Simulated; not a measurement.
**Phonon-limited resistivity of MoW2 in the C11b ordering**

The plan: relax MoW2 in the C11b ordering, check its phonons, and, if the lattice is stable, compute its Eliashberg function and ρ(T).

Method: DFT PBE, scalar-relativistic, plane waves, PAW, in the first sound run; inputs show where later runs differ.

The structure was built from a prototype and need not be the compound's stable phase.

## 1. The structure

Symmetry: I4/mmm, No. 139, tetragonal system. Conventional cell: a = 3.157 Å, b = 3.157 Å, c = 9.470 Å, α = 90.00°, β = 90.00°, γ = 90.00°. Nearest to Mo lie 8 W at 2.73 Å. W has 4 W at 2.73 Å and 4 Mo at 2.73 Å nearest. Farther neighbours are not listed.

## 2. Relaxation

The structure is brought to rest under this functional.

input.yaml

```yaml
crystal:
  lattice:
    - [3.15667, 0.0, 0.0]
    - [0.0, 3.15667, 0.0]
    - [1.57834, 1.57834, 4.73501]
  atoms:
    - { symbol: Mo, position: [0.0, 0.0, 0.0] }
    - { symbol: W, position: [0.66666667, 0.66666667, 0.66666667] }
    - { symbol: W, position: [0.33333333, 0.33333333, 0.33333333] }
kpoints:
  mp_grid: { grid: [10, 10, 10] }
hamiltonian:
  xc: pbe
scf:
  occupations: { method: gaussian, width: 0.1 }
output:
  forces: true
  stress: true
  eigenvalues: true
relax:
  adjacent_minimum: "off"
  f_tol: 0.005
  max_steps: 80
  cell: { stress_tol: 0.05 }
```

Launch:

```
dft run input.yaml --threads 4 --pin off --max-ram 8192MiB --backend cpu --events-out ev --progress --plain --runs-dir out
```

Numbers of over 12 decimals in the logs are rounded to 6 here.

What it wrote:

```text
Engine: dft, x86_64-unknown-linux-gnu
Pseudopotentials: kind: paw
Pseudopotential: Mo, paw, valence charge 14, recommended cutoff 420 eV (normal), Mo.paw
Pseudopotential: W, paw, valence charge 14, recommended cutoff 420 eV (normal), W.paw
Functional definition: PBE
  parameter kappa = 0.804
  parameter beta = 0.066725
  exchange = pbe_x(kappa = kappa, mu = beta*pi^2/3)
  correlation = pbe_c(beta = beta)
Crystal: 3 atoms, lattice volume = 47.182 Å³
Basis set: ecut = 420 eV, 963 PW (Γ), exchange–correlation on 48×48×72 points (8 copies of the dense FFT grid, shifted against one another)
Bands: 26, of which v1, the nominal top of the filled ones, is band 21 counted from 1 (20 counted from 0)
Symmetry: 16 space group operations
Space group: I4/mmm (ITA 139), of the structure as read, at distance tolerance 3.6e-5 Å
k-points: 102 of 1000
Non-local potential: Mo, projectors of the file, l = 0: 3, l = 1: 2, l = 2: 2, l = 3: 1
Non-local potential: W, projectors of the file, l = 0: 3, l = 1: 2, l = 2: 2, l = 3: 1
PAW form: soft (Blöchl's): semilocal exchange-correlation on the pseudo side does not see the compensation charge
PAW one-centre angular grid: Mo, 590 points (default); XC on 64 Gauss nodes
PAW one-centre angular grid: W, 590 points (default); XC on 64 Gauss nodes
Initial density: superposition of atomic densities (neutral atoms: chi_scale 0, normalization atom), corrected by the library's trained network
Initial wavefunctions: pseudopotential atomic-orbital guess
Functional: x = pbe(κ = 0.804, μ = 0.219515), c = pbe(β = 0.066725)
SCF iter   1: F=—  HF=-25725.669670 eV  |F-HF|=—  |Δ(HF+E_count)|=         —  Δρ=2.39e-3  dr2=3.54e-3  ethr=1.77e-3  ⟨swp⟩=5.0  Hψ=10853  notcnv=0
preconditioner: auto → Kerker (q_TF=auto, 2.676 Å⁻¹)  [metal: Δε(μ)=0.045 eV  Ē_g=5.051 eV  σ=0.100 eV  W_gap=0.25  n_scr=12 (ndim 8)  ℏωp=22.9 eV  f_vac=0.000  D(μ)=1.18/eV (n_scr^D=10)]
SCF iter   2: F=—  HF=-25725.669673 eV  |F-HF|=—  |Δ(HF+E_count)|=   2.90e-6  Δρ=1.38e-3  dr2=1.12e-3  ethr=8.44e-6  ⟨swp⟩=1.2  Hψ=3582  notcnv=0
SCF iter   3: F=—  HF=-25725.669616 eV  |F-HF|=—  |Δ(HF+E_count)|=   5.71e-5  Δρ=1.93e-4  dr2=2.11e-5  ethr=2.66e-6  ⟨swp⟩=2.2  Hψ=3205  notcnv=0
SCF iter   4: F=—  HF=-25725.669608 eV  |F-HF|=—  |Δ(HF+E_count)|=   8.63e-6  Δρ=3.79e-5  dr2=7.43e-7  ethr=5.03e-8  ⟨swp⟩=2.0  Hψ=3622  notcnv=0
iter 5 did not close the SCF: its close was put off for the readings that it lacked (scf_convergence_deferred on its scf_iter line)
SCF iter   5: F=-25725.669608 eV  HF=-25725.669608 eV  |F-HF|=1.34e-8  |Δ(HF+E_count)|=   2.76e-9  Δρ=9.61e-6  dr2=3.45e-8  ethr=1.77e-9  ⟨swp⟩=2.2  Hψ=3593  notcnv=0
SCF iter   6: F=-25725.669608 eV  HF=-25725.669608 eV  |F-HF|=4.15e-10  |Δ(HF+E_count)|=   2.93e-9  Δρ=1.60e-6  dr2=1.14e-9  ethr=8.22e-11  ⟨swp⟩=3.8  Hψ=9479  notcnv=0
SCF 1 converged in 6 iterations: F = -25725.669608 eV  dr2 = 1.14e-9
  greatest PAW one-centre occupation: 1.000 electrons in one spin orbital (limit 2), on the W atom at site 2 (counted from 0), in its partial waves of l = 0
relax step   1: F+E_penalty+E_count = -25725.66960761 eV  Δ(F+E_penalty+E_count) = +0.000e0 eV  max|allowed force component| = 7.576e-2 eV/Å  Δτ_max = 0.0000 Å  P = +5.575 GPa  Ω = 47.182 Å³  (6 SCF iters, dr2 threshold 1.00e-7 eV, accepted)
Crystal: 3 atoms, lattice volume = 50.503 Å³
Basis set: ecut = 420 eV, 981 PW (Γ), exchange–correlation on 48×48×72 points (8 copies of the dense FFT grid, shifted against one another)
Initial density: handed on by an earlier stage of this run
Initial wavefunctions: those handed on with the density
iter 1 solved again at ethr=1.00e-4 eV; its pass at ethr=3.10e-3 eV (dr2=4.21e-2 eV) is discarded
SCF iter   1: F=—  HF=-25725.582162 eV  |F-HF|=—  |Δ(HF+E_count)|=         —  Δρ=5.96e-3  dr2=4.20e-2  ethr=1.00e-4  ⟨swp⟩=1.0  Hψ=15789  notcnv=0
preconditioner: auto → Kerker (q_TF=auto, 2.646 Å⁻¹)  [metal: Δε(μ)=0.061 eV  Ē_g=4.685 eV  σ=0.100 eV  W_gap=0.33  n_scr=12 (ndim 8)  ℏωp=22.2 eV  f_vac=0.000  D(μ)=1.28/eV (n_scr^D=10)]
SCF iter   2: F=—  HF=-25725.579642 eV  |F-HF|=—  |Δ(HF+E_count)|=   2.52e-3  Δρ=3.18e-3  dr2=1.16e-2  ethr=1.00e-4  ⟨swp⟩=1.0  Hψ=2652  notcnv=0
SCF iter   3: F=—  HF=-25725.578715 eV  |F-HF|=—  |Δ(HF+E_count)|=   9.27e-4  Δρ=3.69e-4  dr2=1.25e-4  ethr=2.77e-5  ⟨swp⟩=1.7  Hψ=2834  notcnv=0
SCF iter   4: F=—  HF=-25725.578695 eV  |F-HF|=—  |Δ(HF+E_count)|=   2.01e-5  Δρ=6.17e-5  dr2=3.19e-6  ethr=2.97e-7  ⟨swp⟩=2.1  Hψ=3539  notcnv=0
iter 5 did not close the SCF: its close was put off for the readings that it lacked (scf_convergence_deferred on its scf_iter line)
SCF iter   5: F=-25725.578694 eV  HF=-25725.578694 eV  |F-HF|=7.49e-8  |Δ(HF+E_count)|=   5.40e-7  Δρ=1.28e-5  dr2=1.23e-7  ethr=7.59e-9  ⟨swp⟩=2.0  Hψ=3572  notcnv=0
SCF iter   6: F=-25725.578694 eV  HF=-25725.578694 eV  |F-HF|=1.38e-9  |Δ(HF+E_count)|=   2.58e-8  Δρ=2.55e-6  dr2=3.30e-9  ethr=2.92e-10  ⟨swp⟩=2.3  Hψ=9125  notcnv=0
SCF 2 converged in 6 iterations: F = -25725.578694 eV  dr2 = 3.30e-9
relax step   2: F+E_penalty+E_count = -25725.57869424 eV  Δ(F+E_penalty+E_count) = +9.091e-2 eV  max|allowed force component| = 2.068e-1 eV/Å  Δτ_max = 0.0082 Å  P = -12.939 GPa  Ω = 50.503 Å³  energy of the carried Pulay correction = -1.358e-3 eV  (6 SCF iters, dr2 threshold 3.00e-7 eV, rejected (line search))
Crystal: 3 atoms, lattice volume = 48.136 Å³
iter 1 solved again at ethr=4.22e-5 eV; its pass at ethr=3.10e-3 eV (dr2=1.77e-2 eV) is discarded
SCF iter   1: F=—  HF=-25725.685848 eV  |F-HF|=—  |Δ(HF+E_count)|=         —  Δρ=4.07e-3  dr2=1.78e-2  ethr=4.22e-5  ⟨swp⟩=1.0  Hψ=14119  notcnv=0
preconditioner: auto → Kerker (q_TF=auto, 2.667 Å⁻¹)  [metal: Δε(μ)=0.012 eV  Ē_g=4.946 eV  σ=0.100 eV  W_gap=0.07  n_scr=12 (ndim 8)  ℏωp=22.7 eV  f_vac=0.000  D(μ)=1.18/eV (n_scr^D=10)]
SCF iter   2: F=—  HF=-25725.684750 eV  |F-HF|=—  |Δ(HF+E_count)|=   1.10e-3  Δρ=2.22e-3  dr2=5.17e-3  ethr=4.22e-5  ⟨swp⟩=1.0  Hψ=2652  notcnv=0
SCF iter   3: F=—  HF=-25725.684331 eV  |F-HF|=—  |Δ(HF+E_count)|=   4.19e-4  Δρ=2.40e-4  dr2=3.80e-5  ethr=1.23e-5  ⟨swp⟩=1.8  Hψ=2914  notcnv=0
SCF iter   4: F=—  HF=-25725.684327 eV  |F-HF|=—  |Δ(HF+E_count)|=   3.98e-6  Δρ=4.13e-5  dr2=1.01e-6  ethr=9.06e-8  ⟨swp⟩=2.0  Hψ=3852  notcnv=0
SCF iter   5: F=—  HF=-25725.684327 eV  |F-HF|=—  |Δ(HF+E_count)|=   1.59e-7  Δρ=8.77e-6  dr2=5.38e-8  ethr=2.40e-9  ⟨swp⟩=2.0  Hψ=3674  notcnv=0
SCF iter   6: F=—  HF=-25725.684327 eV  |F-HF|=—  |Δ(HF+E_count)|=   1.32e-8  Δρ=2.52e-6  dr2=3.27e-9  ethr=1.28e-10  ⟨swp⟩=2.0  Hψ=3872  notcnv=0
SCF iter   7: F=—  HF=-25725.684327 eV  |F-HF|=—  |Δ(HF+E_count)|=  4.18e-10  Δρ=3.46e-7  dr2=4.80e-11  ethr=7.78e-12  ⟨swp⟩=2.0  Hψ=3590  notcnv=0
SCF iter   8: F=-25725.684327 eV  HF=-25725.684327 eV  |F-HF|=3.64e-12  |Δ(HF+E_count)|=  7.28e-12  Δρ=5.74e-8  dr2=1.00e-12  ethr=1.00e-12  ⟨swp⟩=6.1  Hψ=11654  notcnv=0
SCF 3 converged in 8 iterations: F = -25725.684327 eV  dr2 = 1.00e-12
relax step   3: F+E_penalty+E_count = -25725.68432682 eV  Δ(F+E_penalty+E_count) = -1.472e-2 eV  max|allowed force component| = 1.058e-2 eV/Å  Δτ_max = 0.0022 Å  P = -0.447 GPa  Ω = 48.136 Å³  energy of the carried Pulay correction = -3.995e-4 eV  (8 SCF iters, accepted)
[...]
relax step   4: F+E_penalty+E_count = -25725.68446074 eV  Δ(F+E_penalty+E_count) = -1.339e-4 eV  max|allowed force component| = 1.839e-3 eV/Å  Δτ_max = 0.0003 Å  P = -0.021 GPa  Ω = 48.065 Å³  energy of the carried Pulay correction = -3.700e-4 eV  (6 SCF iters, dr2 threshold 3.00e-7 eV, accepted)
[...]
relax step   5: F+E_penalty+E_count = -25725.68446979 eV  Δ(F+E_penalty+E_count) = -9.046e-6 eV  max|allowed force component| = 1.769e-3 eV/Å  Δτ_max = 0.0000 Å  P = +0.015 GPa  Ω = 48.059 Å³  energy of the carried Pulay correction = -3.676e-4 eV  (6 SCF iters, dr2 threshold 3.75e-8 eV, accepted)
Initial wavefunctions: pseudopotential atomic-orbital guess (no wavefunctions were taken with the density)
iter 1 solved again at ethr=1.18e-8 eV; its pass at ethr=3.10e-3 eV (dr2=4.97e-6 eV) is discarded
SCF iter   1: F=—  HF=-25725.684837 eV  |F-HF|=—  |Δ(HF+E_count)|=         —  Δρ=5.42e-5  dr2=1.80e-7  ethr=1.18e-8  ⟨swp⟩=3.8  Hψ=18616  notcnv=0
SCF iter   2: F=—  HF=-25725.684836 eV  |F-HF|=—  |Δ(HF+E_count)|=   7.43e-7  Δρ=2.88e-5  dr2=4.97e-8  ethr=4.28e-10  ⟨swp⟩=1.6  Hψ=3101  notcnv=0
SCF iter   3: F=—  HF=-25725.684836 eV  |F-HF|=—  |Δ(HF+E_count)|=   1.04e-7  Δρ=1.20e-6  dr2=2.54e-10  ethr=1.18e-10  ⟨swp⟩=2.6  Hψ=4733  notcnv=0
iter 4 did not close the SCF: its close was put off for the readings that it lacked (scf_convergence_deferred on its scf_iter line)
SCF iter   4: F=-25725.684836 eV  HF=-25725.684836 eV  |F-HF|=7.28e-12  |Δ(HF+E_count)|=  6.55e-11  Δρ=2.73e-7  dr2=1.97e-11  ethr=1.00e-12  ⟨swp⟩=1.1  Hψ=2677  notcnv=0
iter 5 did not close the SCF: its close was put off for the readings that it lacked (scf_convergence_deferred on its scf_iter line)
SCF iter   5: F=-25725.684836 eV  HF=-25725.684836 eV  |F-HF|=3.64e-12  |Δ(HF+E_count)|=    0.00e0  Δρ=2.49e-8  dr2=1.74e-13  ethr=1.00e-12  ⟨swp⟩=1.0  Hψ=2652  notcnv=0
iter 6 did not close the SCF: its close was put off for the readings that it lacked (scf_convergence_deferred on its scf_iter line)
SCF iter   6: F=-25725.684836 eV  HF=-25725.684836 eV  |F-HF|=3.64e-12  |Δ(HF+E_count)|=    0.00e0  Δρ=3.41e-9  dr2=4.27e-15  ethr=1.00e-12  ⟨swp⟩=1.0  Hψ=2652  notcnv=0
iter 7 did not close the SCF: its close was put off for the readings that it lacked (scf_convergence_deferred on its scf_iter line)
SCF iter   7: F=-25725.684836 eV  HF=-25725.684836 eV  |F-HF|=1.82e-11  |Δ(HF+E_count)|=  1.09e-11  Δρ=8.92e-10  dr2=3.18e-16  ethr=1.00e-12  ⟨swp⟩=1.0  Hψ=2652  notcnv=0
SCF iter   8: F=-25725.684836 eV  HF=-25725.684836 eV  |F-HF|=0.00e0  |Δ(HF+E_count)|=  1.09e-11  Δρ=1.37e-10  dr2=1.16e-17  ethr=1.00e-12  ⟨swp⟩=2.8  Hψ=6852  notcnv=0
SCF 6 converged in 8 iterations: F = -25725.684836 eV  dr2 = 1.16e-17
relax step   6: F+E_penalty+E_count = -25725.68483608 eV  Δ(F+E_penalty+E_count) = -3.663e-4 eV  max|allowed force component| = 1.799e-3 eV/Å  Δτ_max = 0.0000 Å  P = +0.013 GPa  Ω = 48.059 Å³  stress off target by 1.59e-2 GPa  SCF on the basis re-selected at this cell (its energy is not comparable with the rows above)  (8 SCF iters)
basis re-selected at this cell: Δ(F+E_penalty+E_count) = -3.663e-4 eV, ΔP = -0.002 GPa vs the last step (what re-selecting the basis moved, of the pressure what is left beyond the Pulay correction that the steps carried, after the strain that the cell walked since its last selection, with what the two solves' SCF thresholds leave and, on support functions, any second-order correction that the steps lacked; it is no m [...]
SCF converged after 8 iterations
Free energy (F): -25725.684836 eV
Harris-Foulkes:  -25725.684836 eV  (|F-HF|=0.00e0)
Internal energy: -25725.678859 eV  (E = F + TS)
E sigma→0 (E₀):  -25725.681848 eV
Entropy (-TS):   -0.005977 eV (-1.992 meV/atom)
Fermi energy:    21.709386 eV
--- Per-component energies (eV) ---
  E_band       = -233.057323
  E_kinetic    = 1339.218988
  E_local      = -2012.622612  (includes V_loc(G=0)·N_el)
  E_nonlocal   = 143.024041
  E_hartree    = 698.444162
  E_xc         = -717.078718
  E_vxc        = -706.221885  (∫ρ·V_xc dr)
  E_paw        = -20325.847115  (= ΣΔE_a)
  E_vpaw       = -393.344095  (= ΣTr[D̂ρ^β])
  E_aug_tail   = -0.000083  (compensation charges beyond the density's cutoff)
  E_ewald      = -4850.817521
  E_smearing   = -0.005977  (= −TS)
  E_closure    = -0.000000  (closes the sum)
  Σ components = -25725.684836   (vs F -25725.684836, Δ=0.00e0)
--- Forces (eV/Å), atoms counted from 1 ---
  atom   1  Mo    -0.00000000     0.00000000     0.00000000
  atom   2  W     -0.00000000    -0.00000000    -0.00179934
  atom   3  W      0.00000000     0.00000000     0.00179934
  max |Σ_I F_I| component: 2.17e-19 eV/Å
--- Stress (GPa, compression-positive) ---
        0.015905       0.000000      -0.000000
        0.000000       0.015905      -0.000000
       -0.000000      -0.000000       0.005854
  P = ⅓ Tr σ = 0.0126 GPa (0.126 kbar)
--- Band table (eV; the first three rows and the last of 102) ---
  k-point 0: bands = [... 17 lower, 20.4677, 20.4801, 20.4801, 22.3907, 22.3907, 22.7607, 22.7607, 23.7212, ... 1 higher]
  k-point 1: bands = [... 17 lower, 20.4698, 20.4698, 20.5142, 21.9065, 21.9065, 23.3642, 23.3642, 23.6051, ... 1 higher]
  k-point 2: bands = [... 17 lower, 20.4464, 20.4464, 20.6526, 21.3986, 21.3986, 23.1810, 23.1931, 23.9059, ... 1 higher]
  k-point 101: bands = [... 17 lower, 18.8907, 19.1018, 21.3303, 21.9621, 23.6745, 24.0134, 24.0195, 24.8008, ... 1 higher]
--- Relaxed structure (5 steps of the walk, 4 accepted, 1 SCFs on fresh bases) ---
  F+E_penalty+E_count = -25725.68483608 eV   max|allowed force component| = 1.799e-3 eV/Å   (the final SCF, on the basis selected at the relaxed cell)
  cell:  # Å, volume = 48.0587 Å³
    - [3.177361, -4.428682580099507e-13, -1.6775892325437453e-6]
    - [-4.428682579245704e-13, 3.177361, -1.6775892325413292e-6]
    - [1.588683, 1.588683, 4.760353]
  atoms:
    - { symbol: Mo, position: [0, 0, 0] }
    - { symbol: W, position: [0.666467, 0.666467, 0.667066] }
    - { symbol: W, position: [0.333533, 0.333533, 0.332934] }
```

It took 7.6 s on 4 threads of Intel Xeon Platinum 8375C at 2.90GHz (Ice Lake), shared host; peak memory 0.52 GiB; 28 s of CPU time.

Step by step:

```tsv
step	energy less that of the first step (eV)	largest force component (eV/Å)	pressure (GPa)	volume (Å³)
1	0.0000	0.0758	5.58	47.18
2	0.0909	0.2068	-12.94	50.50
3	-0.0147	0.0106	-0.45	48.14
4	-0.0149	0.0018	-0.02	48.06
5	-0.0149	0.0018	0.02	48.06
6*	-0.0152	0.0018	0.01	48.06
```

Relaxation steps marked * repeat the geometry before them on a plane-wave basis chosen anew for their cell, so energy and pressure can jump there. Relaxation step 2 was tried and not accepted.

The run keeps the 16 symmetry operations that it works with, so distortions that break them were not tested.

```tsv
conventional cell, symmetrised	before	after	change
a (Å)	3.157	3.177	+0.7 %
b (Å)	3.157	3.177	+0.7 %
c (Å)	9.470	9.521	+0.5 %
volume (Å³/atom)	15.73	16.02	+1.9 %
```

Final coordinates:

```xyz
3
Lattice="3.1774 0.0000 0.0000 0.0000 3.1774 0.0000 1.5887 1.5887 4.7604" Properties=species:S:1:pos:R:3 pbc="T T T"
Mo    0.0000    0.0000    0.0000
W     3.1774    3.1774    3.1755
W     1.5887    1.5887    1.5849
```

Numbers from this step:

| Property | Result |
| --- | --- |
| pressure | 0.01255 GPa |
| volume per atom | 16.02 Å³ |
| metallic on mesh | yes |
| gap on the k-mesh | 0 eV |

The largest force is now 0.0018 eV/Å and the largest stress component 0.016 GPa.

## 3. Relaxing tightly for phonons

Residual forces and stress shift phonon frequencies, so the cell is relaxed again, with tight thresholds and the mesh and smearing of this input.

input.yaml

```yaml
crystal:
  lattice:
    - [3.1773607167, 0.0, -1.6776e-06]
    - [0.0, 3.1773607167, -1.6776e-06]
    - [1.5886828717, 1.5886828717, 4.7603533623]
  atoms:
    - { symbol: Mo, position: [0.0, 0.0, 0.0] }
    - { symbol: W, position: [0.6664670216, 0.6664670216, 0.6670659568] }
    - { symbol: W, position: [0.3335329784, 0.3335329784, 0.3329340432] }
kpoints:
  mp_grid: { grid: [10, 10, 10] }
hamiltonian:
  xc: pbe
scf:
  occupations: { method: methfessel_paxton, width: 0.2 }
output:
  forces: true
  stress: true
  eigenvalues: true
relax:
  adjacent_minimum: "off"
  f_tol: 0.001
  max_steps: 60
  cell: { stress_tol: 0.01 }
```

What it wrote:

```text
[the first part of the log is left out]
  E_vxc        = -706.217758  (∫ρ·V_xc dr)
  E_paw        = -20325.840777  (= ΣΔE_a)
  E_vpaw       = -393.336204  (= ΣTr[D̂ρ^β])
  E_aug_tail   = -0.000083  (compensation charges beyond the density's cutoff)
  E_ewald      = -4850.707032
  E_smearing   = 0.003404  (= −TS)
  E_closure    = 0.000000  (closes the sum)
  Σ components = -25725.680273   (vs F -25725.680273, Δ=0.00e0)
--- Forces (eV/Å), atoms counted from 1 ---
  atom   1  Mo    -0.00000000    -0.00000000     0.00000000
[...]
P = ⅓ Tr σ = 0.0014 GPa (0.014 kbar)
--- Band table (eV; the first three rows and the last of 102) ---
[...]
--- Relaxed structure (3 steps of the walk, 2 accepted, 1 SCFs on fresh bases) ---
[...]
cell:  # Å, volume = 48.0620 Å³
    - [3.177736, -4.4291800522099833e-13, -1.6777821658875659e-6]
    - [-4.4291800522098606e-13, 3.177736, -1.6777821658875402e-6]
    - [1.588871, 1.588871, 4.759554]
  atoms:
    - { symbol: Mo, position: [0, 0, 0] }
    - { symbol: W, position: [0.666469, 0.666469, 0.667061] }
    - { symbol: W, position: [0.333531, 0.333531, 0.332939] }
```

Wall time 4.7 s (4 threads); peak memory 0.52 GiB.

Little changed from the start: no atom moved by 0.005 Å and no cell edge by 0.1 %.

Numbers from this step:

| Property | Result |
| --- | --- |
| pressure | 0.001375 GPa |

The largest force is now 1.4e-4 eV/Å and the largest stress component 0.0015 GPa, small enough for phonons.

[end of part 1 of 5]

[Logs are printed without paths, hosts, clocks, repeated set-up lines and the standing remarks that a program may print on its own settings, such as how far it seeks lower states.]

[Hosts, paths, dates, database ids (printed as entryN), source tags and the programs' standing remarks are cut or masked in the printed files.]
